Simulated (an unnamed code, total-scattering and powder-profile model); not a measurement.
# Bi4Mo3: G(r) from the structure

Space group R-3m (no. 166), a = 3.3560 Å, c = 50.6797 Å.

| site | atom | x | y | z |
| --- | --- | --- | --- | --- |
| 6c | Bi | 0 | 0 | 0.8735 |
| 6c | Bi | 1/3 | 2/3 | 0.9574 |
| 6c | Mo | 2/3 | 1/3 | 0.9151 |
| 3a | Mo | 0 | 0 | 0 |

The structure is made up (other elements in a known structure type) and was relaxed with DFT (r2SCAN) in that symmetry; it need not be stable.

G(r) = 4πr[ρ(r) − ρ₀] is calculated in real space: each pair gives a Gaussian of variance (Ui + Uj)(1 − δ₂/r² + Qbroad²r²) and weight bi bj/⟨b⟩², damped by exp(−(Qdamp r)²/2) and cut at Qmax. Settings: X-ray weights (bi = Z), Uiso Bi 0.0067, Mo 0.0088 Å², Qmax 30 Å⁻¹, Qdamp 0.02 Å⁻¹, Qbroad 0.02 Å⁻¹, δ₂ 0 Å², r up to 12.0 Å.

Predict G(r) up to 12 Å.

| maximum (Å) | G (Å⁻²) | heaviest pairs near it |
| --- | --- | --- |
| 2.88 | 3.1 | Bi–Mo 2.863 to 2.896 Å, 4.5 per Bi on average |
| 3.35 | 4.8 | Bi–Bi 3.356 Å, 6 per Bi on average; Mo–Mo 3.356 Å, 6 per Mo on average |

Weights bi bj/⟨b⟩² an atom pair: Bi–Bi 1.61, Bi–Mo 0.81, Mo–Mo 0.41.

Maxima of clear prominence from the shortest distance on, r in Å (G in Å⁻²): 2.88 (3.1), 3.35 (4.8), 4.50 (2.1), 5.73 (4.8), 6.67 (5.4), 7.29 (2.6), 8.13 (2.3), 8.83 (7.1), 9.40 (2.1), 10.04 (1.1), 10.56 (0.6), 11.03 (4.8), 11.60 (1.7).

The run (unnamed code, cell relaxation, r2SCAN, Bi4Mo3, 7 atoms, k-mesh 8×8×8, cutoff 500 eV) took 5 min on 4 threads of Arm Neoverse V2, shared host.

[A formula made up here can match a known compound.]
